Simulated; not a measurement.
## What other settings do to the phonons of SnTeS monolayer, Janus

Which inputs matter for the phonons of SnTeS monolayer, Janus, and which break the run?

Calculated with an electronic-structure code; DFT LDA, scalar-relativistic, plane waves, PAW.

Report form: the programs' logs are mostly left out.

**1. The structure**

The cell holds 3 atoms: 1 Sn, 1 S and 1 Te. Cell: a = 3.789 Å, b = 3.789 Å, c = 30.000 Å, α = 90.0°, β = 90.0°, γ = 120.0°. Vacuum lies along c.

Coordinates:

```cif
data_structure
_symmetry_space_group_name_H-M 'P 1'
_symmetry_Int_Tables_number 1
_cell_length_a 3.7894
_cell_length_b 3.7894
_cell_length_c 30.0000
_cell_angle_alpha 90.000
_cell_angle_beta 90.000
_cell_angle_gamma 120.000
_cell_volume 373.07
loop_
_atom_site_label
_atom_site_type_symbol
_atom_site_fract_x
_atom_site_fract_y
_atom_site_fract_z
_atom_site_occupancy
Sn1 Sn 0.00000 0.00000 0.33756 1
S2 S 0.33333 0.66667 0.38449 1
Te3 Te 0.66667 0.33333 0.27463 1
```

**2. Linear response at the zone centre**

The cell comes from relaxations at this level that are not shown. The zone centre comes first: it holds the modes that light can see, as far as symmetry allows. No field response is asked, since the mesh shows no gap.

Contents of input.yaml:

```yaml
crystal:
  lattice:
    - [3.7894017618, 0.0, 0.0]
    - [-1.8947008809, 3.2817181909, 0.0]
    - [0.0, 0.0, 30.0]
  atoms:
    - { symbol: Sn, position: [0.0, 0.0, 0.3375562753] }
    - { symbol: S, position: [0.3333333333, 0.6666666667, 0.3844852149] }
    - { symbol: Te, position: [0.6666666667, 0.3333333333, 0.2746251765] }
  periodic: [true, true, false]
kpoints:
  mp_grid: { grid: [12, 12, 1] }
hamiltonian:
  xc: lda
scf:
  occupations: { method: methfessel_paxton, width: 0.15 }
output:
  eigenvalues: true
phonons:
  method: dfpt
```

The run is started by

```sh
$ dft run input.yaml --threads 8 --pin off --max-ram 14336MiB --backend cpu --events-out ev --progress --plain --runs-dir out
```

Wall time 43 s (8 threads of Arm Neoverse V2, shared host); peak memory 1.8 GiB.

Numbers from this step:

```yaml
gap_on_the_k_mesh: 0 eV
sum_rule_residual_before_enforcement: 6.25e-5 eV/Å²
point_group: 3m
area_per_atom: 4.145 Å²
highest_optical_mode_at_the_zone_centre_no_lo_to_term: 300.2 cm⁻¹
lowest_optical_zone_centre_mode: 86.65 cm⁻¹
```

Patterns of degenerate modes are one choice out of their space. The modes at Γ (shares of kinetic energy by element, %):

```
mode  frequency (cm⁻¹)  symmetry  Sn %  S %  Te %
   1               0.0  acoustic    43   12    46
   2               0.0  acoustic    43   12    46
   3               0.0  acoustic    43   12    46
   4              86.7         E    37    9    54
   5              86.7         E    37    9    54
   6             138.8        A1    37    9    54
   7             179.2         E    20   80     0
   8             179.2         E    20   80     0
   9             300.2        A1    21   79     0
```

Displacements in mode 5 (86.7 cm⁻¹), the largest set to 1:
```
Sn1 -0.86  0.00  0.00
S2  -0.81  0.00  0.00
Te3  1.00  0.00  0.00
```

Displacements in mode 9 (300.2 cm⁻¹), the largest set to 1:
```
Sn1  0.00  0.00 -0.27
S2   0.00  0.00  1.00
Te3  0.00  0.00  0.00
```

Before it was imposed, the acoustic sum rule was missed by 6.3e-5 eV/Å². Small misses are needed for a sound result but don't prove that mesh and cutoff are converged. The lowest optical mode is real, 86.7 cm⁻¹.

**3. Phonons on a q mesh**

Stability and thermal properties need the whole zone. Linear response on a 3×3×1 q mesh gives force constants as far as a supercell of that size would.

input.yaml: that of step 2 with these lines changed.

```diff
@@ -20 +20,10 @@
   method: dfpt
+  qmesh: [3, 3, 1]
+  temperatures: { t_max: 1000, t_step: 50 }
+  qpath:
+    path:
+      - [0.0, 0.0, 0.0]
+      - [0.5, 0.0, 0.0]
+      - [0.33333333, 0.33333333, 0.0]
+      - [0.0, 0.0, 0.0]
+    npoints: 10
```

Wall time 2.5 min (8 threads); peak memory 2.1 GiB.

This step gave:

```
sum-rule residual before enforcement                    : 1.10e-4 eV/Å²
lowest frequency on the path                            : -23.89 cm⁻¹
highest frequency on the path or at a solved wavevector : 300.2 cm⁻¹
lowest mode on the q mesh (acoustic modes at Γ apart)   : 34.76 cm⁻¹
```

Frequencies (cm⁻¹) solved at each irreducible wavevector; negative means imaginary. Frequencies by wavevector, by row:

```
q in reciprocal lattice units  star  mode 1  mode 2  mode 3  mode 4  mode 5  mode 6  mode 7  mode 8  mode 9
                        0 0 0     1       0       0       0    86.7    86.7   138.8   179.2   179.2   300.2
                   0 0.3333 0     6    34.8    46.9    89.3   105.3   130.9   138.5   180.2   196.9   268.5
              0.3333 0.3333 0     2    39.6    87.3    98.5   124.4   133.1   142.2   194.9   224.8   254.1
```

Symmetry leaves 3 wavevectors to solve. The lowest mode among them, the acoustic zeros apart, lies at q = (0, 0.333, 0) and is real, 34.8 cm⁻¹. Between them the interpolated path dips to 24i cm⁻¹.

**4. Test: finite displacements in a 5×5×3 supercell**

The change under test: finite displacements in a 5×5×3 supercell. Against the base run the input also has a cap on SCF iterations.

input.yaml: that of step 3 with these lines changed.

```diff
@@ -16,2 +16,3 @@
   occupations: { method: methfessel_paxton, width: 0.15 }
+  max_iter: 80
 output:
@@ -19,4 +20,4 @@
 phonons:
-  method: dfpt
-  qmesh: [3, 3, 1]
+  method: fd
+  supercell: [5, 5, 3]
   temperatures: { t_max: 1000, t_step: 50 }
```

Elapsed: 0.01 s, on 8 threads; peak memory 0.08 GiB.

The input was rejected at the start.

The program's message: “Error: 2 input errors — fix all and re-run
  1. invalid value for `phonons.supercell`: axis 0: the count 5 must divide kpoints.mp_grid.grid dimension 12 — the displaced supercells solve the k-mesh fol …”

The fault put into the input: a supercell that doesn't divide the k mesh.

**5. Test: a typed displacement of 0.08 Å**

The change under test: a typed displacement of 0.08 Å. A short step drowns in force noise and a long one picks up anharmonic terms. Against the base run the input also has finite displacements, to which this key belongs, in place of linear response, in a 2×2×1 supercell.

input.yaml: that of step 4 with these lines changed.

```diff
@@ -16,3 +16,2 @@
   occupations: { method: methfessel_paxton, width: 0.15 }
-  max_iter: 80
 output:
@@ -21,3 +20,3 @@
   method: fd
-  supercell: [5, 5, 3]
+  supercell: [2, 2, 1]
   temperatures: { t_max: 1000, t_step: 50 }
@@ -30 +29,2 @@
     npoints: 10
+  amplitude: 0.08
```

The job ended after 86 s (8 threads; peak memory 5 GiB).

The run was cut off at the time limit after its SCF cycle had converged; no result of it is taken.

The program's message: “Warning: RAYON”

**6. Test: a typed displacement of 0.002 Å**

The change under test: a typed displacement of 0.002 Å. A short step drowns in force noise and a long one picks up anharmonic terms. Against the base run the input also has finite displacements, to which this key belongs, in place of linear response, in a 2×2×1 supercell.

input.yaml: that of step 5 with these lines changed.

```diff
@@ -29,2 +29,2 @@
     npoints: 10
-  amplitude: 0.08
+  amplitude: 0.002
```

Run time: 86 s. Hardware: 8 threads; peak memory 5 GiB.

The run was cut off at the time limit after its SCF cycle had converged; no result of it is taken.

The program's message: “Warning: RAYON”

**7. Results**

| Quantity | Value |
| --- | --- |
| highest optical mode at the zone centre (no LO-TO term), base | 300 cm⁻¹ |
| lowest optical zone-centre mode, base | 86.7 cm⁻¹ |

With finite displacements in a 5×5×3 supercell the run was refused at the start: a supercell that doesn't divide the k mesh. With a typed displacement of 0.08 Å the run was stopped at its time limit after 86 s, which says nothing on the setting. With a typed displacement of 0.002 Å the run was stopped at its time limit after 86 s, which says nothing on the setting. With no gap, or one that is small against the smearing, the frequencies hang on the k mesh and the smearing, most of all near Kohn anomalies. In a sheet or slab the interpolated bending branch near Γ is rough, since the rotational sum rule isn't imposed. Spin-orbit coupling is left out, which can matter for the heavy elements here. The starting cell was built on a prototype and not taken from a measurement. These are harmonic frequencies at zero temperature: anharmonic shifts, linewidths and thermal expansion are left out.

[Logs are printed without paths, hosts, clocks, repeated set-up lines and the standing remarks that a program may print on its own settings, such as how far it seeks lower states.]

[Hosts, paths, dates, database ids (printed as entryN), source tags and the programs' standing remarks are cut or masked in the printed files.]
